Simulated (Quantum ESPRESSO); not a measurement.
# The (110) face of zinc-blende GaP (18-atom slab): surface electronic structure, part 4 of 4

Aim: the bands that angle-resolved photoemission would see on the (110) face of zinc-blende GaP (18-atom slab), and the vacuum level.

Quantum ESPRESSO 7.5; DFT, PBEsol, plane waves, ultrasoft GBRV pseudopotentials, scalar-relativistic.

So far, gap on the k-mesh (eV): step 3 (self-consistent run) 0.991.

## 5. Projected DOS and spectra (continued)

The intensity has structure finer than the step of the table below, so its rows give means over 1 eV, whole bins alone (the curve runs from -16.5 to 1.45 eV). Peaks (eV: height): P K-beta -6.1: 45.1, -1.7: 99.9; P K-beta, E along x -6.1: 49.1, -1.9: 98.7; P K-beta, E along y -6.1: 46.0, -1.6: 98.8; P K-beta, E along z -6.1: 40.3, -1.7: 104; P L2,3 -9.9: 99.9.

Shapes are the site's partial DOS without matrix elements, which overweights lines from ligand s bands. The intensity by emission energy less the core level's binding energy, zero at the valence-band maximum; means over each step; 7 of 10 lines; values in % of the unpolarised maximum:

```csv
emission energy less the core level's binding energy (eV),P K-beta,"P K-beta, E along x","P K-beta, E along y","P K-beta, E along z","P L2,3",Ga K-beta valence,"Ga K-beta valence, E along x"
-16,0.445,0.449,0.445,0.439,0.126,2.62,2.74
-15,1.66,1.68,1.65,1.63,5.38,3.98,4.16
-14,1.89,1.92,1.88,1.85,3.97,5.36,5.60
-13,0.926,0.932,0.917,0.928,1.74,8.07,8.41
-12,2.09,2.08,2.04,2.14,19.2,15.7,16.3
-11,4.31,4.36,4.25,4.31,52.1,29.0,30.3
-10,4.68,4.82,4.68,4.54,92.0,38.2,40.5
-9,2.86,3.01,2.76,2.79,33.6,28.8,31.5
-8,3.92,4.19,4.02,3.56,0.796,18.6,20.2
-7,19.8,21.5,20.6,17.1,2.33,21.4,22.7
-6,41.8,45.4,42.4,37.6,10.4,30.4,31.3
-5,29.8,31.4,29.5,28.6,9.10,39.4,40.2
-4,43.6,44.6,43.7,42.5,7.14,62.6,63.8
-3,77.4,79.6,75.1,77.5,6.19,91.3,92.7
-2,97.2,96.4,95.0,100,4.42,96.5,99.1
-1,83.2,72.2,85.9,91.4,4.00,70.1,76.1
0,31.3,25.1,33.1,35.7,1.03,35.4,40.3
```

Recipe: projected DOS times atomic cross section and asymmetry factor (unpolarised light, 90° from the beam), occupied states only, a Lorentzian width of 0.05 eV growing by 0 eV per eV of binding energy, and a resolution of 0.35 eV. Each atom is damped by exp[−depth/(λ cos θ)], θ = 75° from the normal, λ from the universal curve. Curves are cut 10 eV under the photon energy, above any shell that the free atom's threshold puts out of reach, or at the lower edge of the window: 11.2 eV at 21.2 eV, 16.6 eV at 150 eV, 16.6 eV at 1486.7 eV and 16.6 eV at 9251.7 eV. Matrix elements of the solid and inelastic losses aren't modelled, nor non-dipole terms, which matter above 3 keV.

How the area divides among the shells (%):

```csv
shell,21.2 eV,150 eV,1486.7 eV,9251.7 eV
P 3s,5.1,2.1,7.6,30.8
P 3p,67.1,4.5,3.3,2.2
Ga 4p,27.4,0.2,2.4,5.5
Ga 3d,0.0,92.6,82.6,25.6
Ga 4s,0.4,0.5,4.1,35.9
```

Cross sections used, in Mb an electron:

| shell | 21.2 eV | 150 eV | 1486.7 eV | 9251.7 eV |
| --- | --- | --- | --- | --- |
| P 3s | 0.075 | 0.054 | 7.5e-4 | 7.2e-6 |
| P 3p | 0.40 | 0.052 | 1.6e-4 | 2.9e-7 |
| Ga 4p | 0.35 | 0.0076 | 2.1e-4 | 1.3e-6 |
| Ga 3d | - | 0.57 | 0.0015 | 1.2e-6 |
| Ga 4s | 0.0091 | 0.022 | 5.8e-4 | 1.2e-5 |

## 6. Bands by layer

The bands are solved at chosen points on the fixed potential, and their plane-wave coefficients give each state's share by layer.

Contents of bands.in:

```
&control
  calculation = 'bands'
  prefix = 'pes'
  outdir = './tmp'
  pseudo_dir = './pp'
  verbosity = 'high'
/
&system
  ibrav = 0
  nat = 18
  ntyp = 2
  ecutwfc = 40.0
  ecutrho = 200.0
  occupations = 'smearing'
  nbnd = 129
  smearing = 'fd'
  degauss = 0.00147
/
&electrons
  conv_thr = 1.1e-07
  mixing_beta = 0.3
  electron_maxstep = 120
  mixing_mode = 'local-TF'
  diago_full_acc = .true.
/
ATOMIC_SPECIES
P 30.9738 p_pbesol_v1.5.uspp.F.UPF
Ga 69.7230 ga_pbesol_v1.4.uspp.F.UPF
CELL_PARAMETERS angstrom
 3.854438940 0.000000000 0.000000000
 0.000000000 5.451001510 0.000000000
 0.000000000 0.000000000 29.717755080
ATOMIC_POSITIONS crystal
P 0.500000000 0.259003410 0.766741290
Ga 0.000000000 0.048374330 0.745569340
Ga 0.500000000 0.477897320 0.697551300
P 0.000000000 0.730673530 0.694098180
Ga 0.000000000 -0.005309590 0.629685360
P 0.500000000 0.245924830 0.629844020
Ga 0.500000000 0.500000000 0.564850780
P 0.000000000 0.750000000 0.564850780
Ga 0.000000000 0.000000000 0.500000000
P 0.500000000 0.250000000 0.500000000
Ga 0.500000000 0.500000000 0.435149220
P 0.000000000 0.750000000 0.435149220
Ga 0.000000000 -0.005309590 0.370314640
P 0.500000000 0.245924830 0.370155980
Ga 0.500000000 0.477897320 0.302448700
P 0.000000000 0.730673530 0.305901820
Ga 0.000000000 0.048374330 0.254430660
P 0.500000000 0.259003410 0.233258710
K_POINTS crystal
36
 0.50000000 0.00000000 0.00000000 1
 0.45000000 0.00000000 0.00000000 1
 0.40000000 0.00000000 0.00000000 1
 0.35000000 0.00000000 0.00000000 1
 0.30000000 0.00000000 0.00000000 1
 0.25000000 0.00000000 0.00000000 1
 ! [... 28 more points ...]
 0.50000000 0.12500000 0.00000000 1
 0.50000000 0.06250000 0.00000000 1
```

Command:

```console
> OMP_NUM_THREADS=1 mpirun -n 4 pw.x -nk 4 -in bands.in > bands.out
```

What it wrote:

```text
[banner, memory and clock lines left out]
Program PWSCF v.7.5 starts

          URL

     Atomic positions and unit cell read from directory:
     ./tmp/pes.save/

     Message from routine setup:
     using ibrav=0 with symmetry is DISCOURAGED, use correct ibrav instead

     G-vector sticks info

     bravais-lattice index     =            0
     lattice parameter (alat)  =       7.2838  a.u.
     unit-cell volume          =    4213.5686 (a.u.)^3
     number of atoms/cell      =           18
     number of atomic types    =            2
     number of electrons       =       216.00
     number of Kohn-Sham states=          129
     kinetic-energy cutoff     =      40.0000  Ry
     charge density cutoff     =     200.0000  Ry
     Exchange-correlation= SLA  PW   PSX  PSC
                           (   1   4  10   8   0   0   0)

     celldm(1)=   7.283834  celldm(2)=   0.000000  celldm(3)=   0.000000
     celldm(4)=   0.000000  celldm(5)=   0.000000  celldm(6)=   0.000000

     crystal axes: (cart. coord. in units of alat)
               a(1) = (   1.000000   0.000000   0.000000 )
               a(2) = (   0.000000   1.414214   0.000000 )
               a(3) = (   0.000000   0.000000   7.710008 )

     reciprocal axes: (cart. coord. in units 2 pi/alat)
               b(1) = (  1.000000  0.000000  0.000000 )
               b(2) = (  0.000000  0.707107  0.000000 )
               b(3) = (  0.000000  0.000000  0.129702 )

     PseudoPot. # 1 for P  read from file:
     ./pp/p_pbesol_v1.5.uspp.F.UPF
     Pseudo is Ultrasoft + core correction, Zval =  5.0
     Generated by new atomic code, or converted to UPF format
     Using radial grid of  903 points,  6 beta functions with:
                l(1) =   0
                l(2) =   0
                l(3) =   1
                l(4) =   1
                l(5) =   2
                l(6) =   2
     Q(r) pseudized with  8 coefficients,  rinner =    1.300   1.300   1.300
                                                       1.300   1.300

     PseudoPot. # 2 for Ga read from file:
     ./pp/ga_pbesol_v1.4.uspp.F.UPF
     Pseudo is Ultrasoft + core correction, Zval = 19.0
     Generated by new atomic code, or converted to UPF format
     Using radial grid of  871 points,  6 beta functions with:
                l(1) =   0
                l(2) =   0
                l(3) =   1
                l(4) =   1
                l(5) =   2
                l(6) =   2
     Q(r) pseudized with  8 coefficients,  rinner =    1.250   1.250   1.250
                                                       1.250   1.250

     atomic species   valence    mass     pseudopotential
     P                 5.00    30.97380     P ( 1.00)
     Ga               19.00    69.72300     Ga( 1.00)

      4 Sym. Ops. (no inversion) found

                                    s                        frac. trans.

      isym =  1     identity

 cryst.   s( 1) = (     1          0          0      )
                  (     0          1          0      )
                  (     0          0          1      )

 cart.    s( 1) = (  1.0000000  0.0000000  0.0000000 )
                  (  0.0000000  1.0000000  0.0000000 )
                  (  0.0000000  0.0000000  1.0000000 )

      isym =  2     180 deg rotation - cart. axis [0,1,0]

 cryst.   s( 2) = (    -1          0          0      )
                  (     0          1          0      )
                  (     0          0         -1      )

 cart.    s( 2) = ( -1.0000000  0.0000000  0.0000000 )
                  (  0.0000000  1.0000000  0.0000000 )
                  (  0.0000000  0.0000000 -1.0000000 )

      isym =  3     inv. 180 deg rotation - cart. axis [0,0,1]

 cryst.   s( 3) = (     1          0          0      )
                  (     0          1          0      )
                  (     0          0         -1      )

 cart.    s( 3) = (  1.0000000  0.0000000  0.0000000 )
                  (  0.0000000  1.0000000  0.0000000 )
                  (  0.0000000  0.0000000 -1.0000000 )

      isym =  4     inv. 180 deg rotation - cart. axis [1,0,0]

 cryst.   s( 4) = (    -1          0          0      )
                  (     0          1          0      )
                  (     0          0          1      )

 cart.    s( 4) = ( -1.0000000  0.0000000  0.0000000 )
                  (  0.0000000  1.0000000  0.0000000 )
                  (  0.0000000  0.0000000  1.0000000 )

   Cartesian axes

     site n.     atom                  positions (alat units)
         1        P      tau(   1) = (   0.5000000   0.3662862   5.9115815  )
         2        Ga     tau(   2) = (   0.0000000   0.0684117   5.7483456  )
         3        Ga     tau(   3) = (   0.5000000   0.6758491   5.3781261  )
         4        P      tau(   4) = (   0.0000000   1.0333287   5.3515025  )
         5        Ga     tau(   5) = (   0.0000000  -0.0075089   4.8548792  )
         6        P      tau(   6) = (   0.5000000   0.3477903   4.8561024  )
         7        Ga     tau(   7) = (   0.5000000   0.7071070   4.3550040  )
         8        P      tau(   8) = (   0.0000000   1.0606605   4.3550040  )
         9        Ga     tau(   9) = (   0.0000000   0.0000000   3.8550040  )
        10        P      tau(  10) = (   0.5000000   0.3535535   3.8550040  )
        11        Ga     tau(  11) = (   0.5000000   0.7071070   3.3550040  )
[...]
13        Ga     tau(  13) = (  0.0000000 -0.0053096  0.3703146  )
        14        P      tau(  14) = (  0.5000000  0.2459248  0.3701560  )
        15        Ga     tau(  15) = (  0.5000000  0.4778973  0.3024487  )
        16        P      tau(  16) = (  0.0000000  0.7306735  0.3059018  )
        17        Ga     tau(  17) = (  0.0000000  0.0483743  0.2544307  )
        18        P      tau(  18) = (  0.5000000  0.2590034  0.2332587  )

     number of k points=    36  Fermi-Dirac smearing, width (Ry)=  0.0015
                       cart. coord. in units 2pi/alat
        k(    1) = (   0.5000000   0.0000000   0.0000000), wk =   0.0555556
        k(    2) = (   0.4500000   0.0000000   0.0000000), wk =   0.0555556
        k(    3) = (   0.4000000   0.0000000   0.0000000), wk =   0.0555556
        k(    4) = (   0.3500000   0.0000000   0.0000000), wk =   0.0555556
        k(    5) = (   0.3000000   0.0000000   0.0000000), wk =   0.0555556
        k(    6) = (   0.2500000   0.0000000   0.0000000), wk =   0.0555556
        k(    7) = (   0.2000000   0.0000000   0.0000000), wk =   0.0555556
        k(    8) = (   0.1500000   0.0000000   0.0000000), wk =   0.0555556
        k(    9) = (   0.1000000   0.0000000   0.0000000), wk =   0.0555556
        k(   10) = (   0.0500000   0.0000000   0.0000000), wk =   0.0555556
[...]
cryst. coord.
[...]
k(   32) = (   0.5000000   0.3125000   0.0000000), wk =   0.0555556
        k(   33) = (   0.5000000   0.2500000   0.0000000), wk =   0.0555556
        k(   34) = (   0.5000000   0.1875000   0.0000000), wk =   0.0555556
        k(   35) = (   0.5000000   0.1250000   0.0000000), wk =   0.0555556
        k(   36) = (   0.5000000   0.0625000   0.0000000), wk =   0.0555556

     Dense  grid:   201471 G-vectors     FFT dimensions: (  36,  48, 256)

     Smooth grid:   144003 G-vectors     FFT dimensions: (  30,  45, 240)

     Dynamical RAM for                 wfc:      35.43 MB

     Dynamical RAM for     wfc (w. buffer):      35.43 MB

     Dynamical RAM for           str. fact:       6.15 MB

     Dynamical RAM for           local pot:       0.00 MB

     Dynamical RAM for          nlocal pot:      88.99 MB

     Dynamical RAM for                qrad:       2.27 MB

     Dynamical RAM for          rho,v,vnew:      19.35 MB

     Dynamical RAM for           G-vectors:      12.63 MB

     Dynamical RAM for          h,s,v(r/c):       3.05 MB

     Dynamical RAM for          <psi|beta>:       0.64 MB

     Dynamical RAM for                 psi:      70.87 MB

     Dynamical RAM for                hpsi:      70.87 MB

     Dynamical RAM for                spsi:      70.87 MB

     Dynamical RAM for      wfcinit/wfcrot:      71.25 MB

     Dynamical RAM for           addusdens:     152.17 MB

     Check: negative core charge=   -0.000001

     The potential is recalculated from file :
     ./tmp/pes.save/charge-density

     negative rho (up, down):  7.157E-04 0.000E+00
     Starting wfcs are  144 randomized atomic wfcs

     Band Structure Calculation
     Davidson diagonalization with overlap

     Computing kpt #:     1  of     9 on this pool

     Computing kpt #:     2  of     9 on this pool

     Computing kpt #:     3  of     9 on this pool

     Computing kpt #:     4  of     9 on this pool

     Computing kpt #:     5  of     9 on this pool
     c_bands:  1 eigenvalues not converged

     Computing kpt #:     6  of     9 on this pool

     Computing kpt #:     7  of     9 on this pool
     c_bands:  1 eigenvalues not converged

     Computing kpt #:     8  of     9 on this pool

     Computing kpt #:     9  of     9 on this pool

     ethr =  5.09E-11,  avg # of iterations = 80.9

     End of band structure calculation

          k = 0.5000 0.0000 0.0000 ( 17998 PWs)   bands (ev):

   -91.8405 -91.8404 -91.6930 -91.6929 -91.6676 -91.6676 -91.6276 -91.6273
   -91.6262 -91.6258 -91.6256 -91.6185 -91.6184 -91.6168 -91.6167 -91.6155
   -91.6155 -91.6155 -91.6154 -91.6150 -91.6150 -91.5462 -91.5462 -91.5365
   -91.5365 -91.5226 -91.5225 -12.4235 -12.4233 -12.3799 -12.3746 -12.3680
   -12.3670 -12.3594 -12.3391 -12.3367 -12.3364 -12.3314 -12.2960 -12.2960
   -12.2775 -12.2770 -12.2379 -12.2312 -12.2258 -12.2251 -12.2154 -12.2112
   -12.2093 -12.2049 -12.2032 -12.2022 -12.1977 -12.1942 -12.1823 -12.1804
   -12.1747 -12.1717 -12.1688 -12.1614 -12.1511 -12.1482 -12.1453 -12.1450
   -12.1412 -12.1390 -12.1181 -12.1181 -12.0879 -12.0879 -12.0707 -12.0707
    -8.3352  -8.2535  -8.1238  -7.9512  -7.8031  -7.5968  -7.4673  -7.0377
[...]
7.5575

          k = 0.4500 0.0000 0.0000 ( 17972 PWs)   bands (ev):

[...]
7.6465

          k = 0.4000 0.0000 0.0000 ( 18018 PWs)   bands (ev):

[...]
7.8810

          k = 0.3500 0.0000 0.0000 ( 18014 PWs)   bands (ev):

[...]
8.0098

          k = 0.3000 0.0000 0.0000 ( 18001 PWs)   bands (ev):

[...]
7.9168

          k = 0.2500 0.0000 0.0000 ( 18033 PWs)   bands (ev):

[...]
7.6435

          k = 0.2000 0.0000 0.0000 ( 18023 PWs)   bands (ev):

[...]
7.5378

          k = 0.1500 0.0000 0.0000 ( 18057 PWs)   bands (ev):

[...]
7.2021

          k = 0.1000 0.0000 0.0000 ( 18051 PWs)   bands (ev):

[...]
7.0577

          k = 0.0500 0.0000 0.0000 ( 18013 PWs)   bands (ev):

[...]
6.9642

[...]
7.7679

          k = 0.5000 0.3094 0.0000 ( 17988 PWs)   bands (ev):

[...]
7.7784

          k = 0.5000 0.2652 0.0000 ( 18012 PWs)   bands (ev):

[...]
7.8745

          k = 0.5000 0.2210 0.0000 ( 17998 PWs)   bands (ev):

[...]
7.9311

          k = 0.5000 0.1768 0.0000 ( 17988 PWs)   bands (ev):

[...]
7.9471

          k = 0.5000 0.1326 0.0000 ( 17962 PWs)   bands (ev):

[...]
-12.2096 -12.2094 -12.2063 -12.2047 -12.1933 -12.1892 -12.1819 -12.1801
   -12.1783 -12.1701 -12.1685 -12.1604 -12.1522 -12.1480 -12.1476 -12.1469
   -12.1404 -12.1386 -12.1208 -12.1208 -12.0883 -12.0883 -12.0704 -12.0704
    -8.2785  -8.1992  -8.0645  -7.9017  -7.7484  -7.5556  -7.4282  -7.0093
    -6.9469  -4.3321  -4.2679  -3.9364  -3.8473  -3.8132  -3.7867  -3.7112
[... further rows ...]
```

The job ended after 9.8 min (4 MPI ranks of AMD EPYC 9R14 (Zen 4), shared host).

A(k,E), total over k along the path and E. Zero: valence-band maximum.

Ten even steps from '0' (0.2 eV⁻¹) to '9' (16.2 eV⁻¹), each cell a mean:
```
1221223334444554444455433245665422111
2222345434543222334443222233322112222
3332234443211122211112333322232121333
3324432433333333222344333222224444433
2333222233234543334322111111011233322
2221210012332223322210000111111110122
1111000000000000000000000000000001111
0000000000000000000000000000000000000
0000000001221000000000000000000000000
0000011234334543111111111100000000000
1111122343333346766554433232222111211
2222233311111233479853454333333332222
3334433333333333331364123332233432333
5553333333223333100014310133333345455
4323343433222221110000352212223345654
1222433221112110011210003333332100011
0002111111111000011112100000000000000
0011100000000001111112320000000000000
3211000000000111100011233100000000123
3321111111111221111111113532112345533
2223322222222111111111111256666542222
0000000000000000000000000000110000000
```
Columns: k along the path (Å⁻¹) from 0 to 2.78 (not evenly spaced); rows upwards: E (eV) from -7.22 to 4.71.

A(k,E), top over k along the path and E. Zero: valence-band maximum.

Values in eV⁻¹, 12 rows by 16 columns, each cell a mean:
```
0.76 0.94 1.26 1.50 1.67 1.41 1.20 1.39 1.71 1.73 1.31 1.20 1.21 0.99 0.71 0.63
1.15 1.22 1.40 1.45 1.03 0.91 0.96 0.84 0.91 1.18 1.12 1.17 1.34 1.15 1.14 1.18
0.99 0.94 0.98 1.18 1.33 1.57 1.52 1.31 1.17 0.88 0.86 0.68 0.54 0.84 0.95 1.01
0.79 0.67 0.20 0.12 0.40 0.36 0.42 0.59 0.42 0.07 0.08 0.30 0.41 0.57 0.77 0.79
0.10 0.07 0.08 0.23 0.72 0.54 0.15 0.10 0.09 0.08 0.07 0.06 0.07 0.06 0.07 0.10
0.80 0.81 0.95 1.35 1.26 1.49 1.92 2.04 1.77 1.43 1.17 1.06 0.96 0.86 0.82 0.82
1.45 1.45 1.24 1.11 1.09 1.16 1.37 1.63 1.90 1.21 1.17 1.21 1.20 1.27 1.30 1.42
0.92 0.96 1.24 1.43 1.13 1.00 0.76 0.25 0.19 1.14 0.97 1.00 1.23 1.27 1.32 0.96
0.70 0.91 1.06 0.64 0.58 0.55 0.49 0.59 0.67 0.40 0.55 0.59 0.50 0.48 0.46 0.69
0.30 0.57 0.40 0.36 0.32 0.36 0.36 0.51 0.54 0.87 0.52 0.07 0.05 0.05 0.07 0.11
1.35 0.77 0.49 0.40 0.41 0.56 0.66 0.51 0.51 0.59 1.25 1.31 0.94 1.15 1.52 1.55
0.28 0.37 0.39 0.34 0.33 0.23 0.17 0.20 0.19 0.14 0.11 0.53 0.92 0.71 0.34 0.28
```
Columns: k along the path (Å⁻¹) from 0 to 2.78 (not evenly spaced); rows upwards: E (eV) from -7.22 to 4.71.

A(k,E), middle over k along the path and E. Zero: valence-band maximum.

Values in eV⁻¹, 12 rows by 16 columns, each cell a mean:
```
1.2 1.3 2.3 2.2 2.6 2.7 2.4 2.6 2.8 2.4 1.6 2.5 3.4 2.1 1.4 1.1
1.8 2.0 2.1 2.8 1.9 1.1 1.1 1.0 1.2 2.4 2.4 1.5 1.3 1.6 1.6 1.8
2.2 1.9 1.5 1.3 1.7 2.4 2.5 2.3 2.1 0.7 0.6 0.8 0.8 1.7 2.3 2.3
0.6 0.4 0.2 0.1 0.6 0.5 0.4 0.5 0.3 0.1 0.1 0.2 0.3 0.2 0.3 0.6
0.1 0.1 0.1 0.3 1.0 0.7 0.2 0.1 0.1 0.1 0.1 0.1 0.1 0.1 0.1 0.1
0.3 0.5 0.9 1.8 1.8 2.1 2.6 2.0 1.6 1.5 1.0 0.8 0.6 0.4 0.3 0.3
1.2 1.7 1.9 1.6 1.4 1.5 1.9 3.7 4.2 2.2 2.4 2.1 2.3 2.3 1.6 1.2
3.8 2.9 2.3 2.0 1.8 1.8 2.0 0.7 0.5 2.3 1.2 1.5 1.4 1.7 3.5 3.9
1.0 1.7 2.2 1.6 1.4 1.2 0.5 0.6 0.9 0.4 1.6 1.7 1.9 1.9 1.0 0.9
0.5 0.7 0.4 0.5 0.4 0.4 0.4 0.8 0.8 1.4 0.5 0.1 0.1 0.1 0.1 0.2
1.5 0.8 0.6 0.6 0.6 0.9 1.2 0.7 0.6 1.0 2.3 1.2 0.5 0.8 1.8 1.9
1.1 1.3 1.2 1.1 1.0 0.9 0.7 0.9 0.9 0.6 0.4 1.9 2.6 2.3 1.3 1.1
```
Columns: k along the path (Å⁻¹) from 0 to 2.78 (not evenly spaced); rows upwards: E (eV) from -7.22 to 4.71.

Peaks of A(k,E) at the labelled points: for each region the eleven nearest the zero at most, each over 6 % of that point's highest, and the highest may be left out; weight and spread sum the levels within three half widths or 0.3 eV, so near peaks share levels. Peaks of the spectral function, the first 40 of 132 rows:

```csv
point,weight on,E (eV),A (1/eV),weight near the peak,rms spread of levels (eV)
X,total,-2.04,7.55,3,0.102
X,total,-1.88,6.468,4,0.159
X,total,-1.7,5.891,3,0.158
X,total,-1.48,5.114,2,0.107
X,total,-0.98,5.234,2,0.074
X,total,-0.86,5.188,2,0.074
X,total,1.04,6.539,2,0.041
X,total,1.84,8.268,3,0.083
X,total,1.98,6.681,4,0.149
X,total,2.18,6.443,3,0.131
X,total,2.3,6.118,2,0.065
X,top,-2.52,1.773,0.616,0.09
X,top,-2.04,2.242,1.011,0.105
X,top,-1.88,2.364,1.348,0.155
X,top,-1.7,1.922,0.957,0.147
X,top,-1.5,1.169,0.536,0.104
X,top,-0.98,2.215,0.839,0.074
X,top,-0.86,2.039,0.839,0.074
X,top,1.04,2.549,0.792,0.041
X,top,1.8,0.974,0.326,0.09
X,top,2,0.879,0.597,0.167
X,top,2.18,1.475,0.562,0.112
X,middle,-2.74,6.477,3.434,0.155
X,middle,-2.1,1.734,0.491,0.072
X,middle,-1.7,1.309,0.726,0.123
X,middle,-1.48,2.104,0.682,0.099
X,middle,-0.86,0.65,0.181,0.068
X,middle,1,1.058,0.285,0.038
X,middle,1.84,4.115,1.611,0.083
X,middle,1.98,3.706,1.77,0.114
X,middle,2.3,2.816,0.722,0.054
X,middle,2.74,2.019,0.764,0.093
X,middle,2.9,1.906,1.284,0.189
Γ,total,-2.6,8.882,3,0.108
Γ,total,-2.38,5.754,3,0.108
Γ,total,-2.02,11.91,3,0.021
Γ,total,-1.6,4.878,1,0
Γ,total,-1.02,10.32,3,0.043
Γ,total,-0.64,5.179,1,0
Γ,total,-0.24,10.21,5,0.109
```

## 7. Summary of results

```json
{
  "ionisation potential": "5.31 eV",
  "electron affinity (Kohn–Sham)": "4.32 eV"
}
```

What this shows: The valence top of the (110) face of zinc-blende GaP (18-atom slab) lies 5.31 eV below the vacuum and the lowest empty level 4.32 eV. Only the strongest levels a point were stored, too few to count surface states. At 21.2 eV the valence spectrum has its highest listed peaks within 10.8 eV at 0.8 eV (P 3p), 1.7 eV (P 3p), 6.2 eV (P 3p) and 9.8 eV (Ga 4p). At 1486.7 eV the valence spectrum has its highest listed peaks within 13 eV at 1.9 eV (mixed, P 3p leading), 2.6 eV (mixed, P 3p leading), 3.2 eV (mixed, P 3p leading), 6.3 eV (Ga 4s) and 9.9 eV (P 3s), and the deeper Ga 3d line at 14.5 eV is higher still (without the spin–orbit splitting that a measurement shows). The shell named is the one with most of the intensity, cross sections included, not always the one with most states there. In the main run, from 1486.7 eV towards hard X-rays the Ga 4s share grows by 32 points, as its cross section falls more slowly with photon energy than those of the shells it gains on. Semilocal functionals put filled localised shells such as Ga 3d too near the top of the filled states. The affinity uses the Kohn–Sham gap, which is too small, so the true affinity is lower and the true ionisation potential usually higher.

[Logs are printed without paths, hosts, clocks, repeated set-up lines and the standing remarks that a program may print on its own settings, such as how far it seeks lower states.]

[Hosts, paths, dates, database ids (printed as entryN), source tags and the programs' standing remarks are cut or masked in the printed files.]

[Maps of the electrostatic potential energy from the unnamed code leave out the sawtooth potential of an applied field or a dipole correction, so their vacuum need not be flat; work functions include it.]
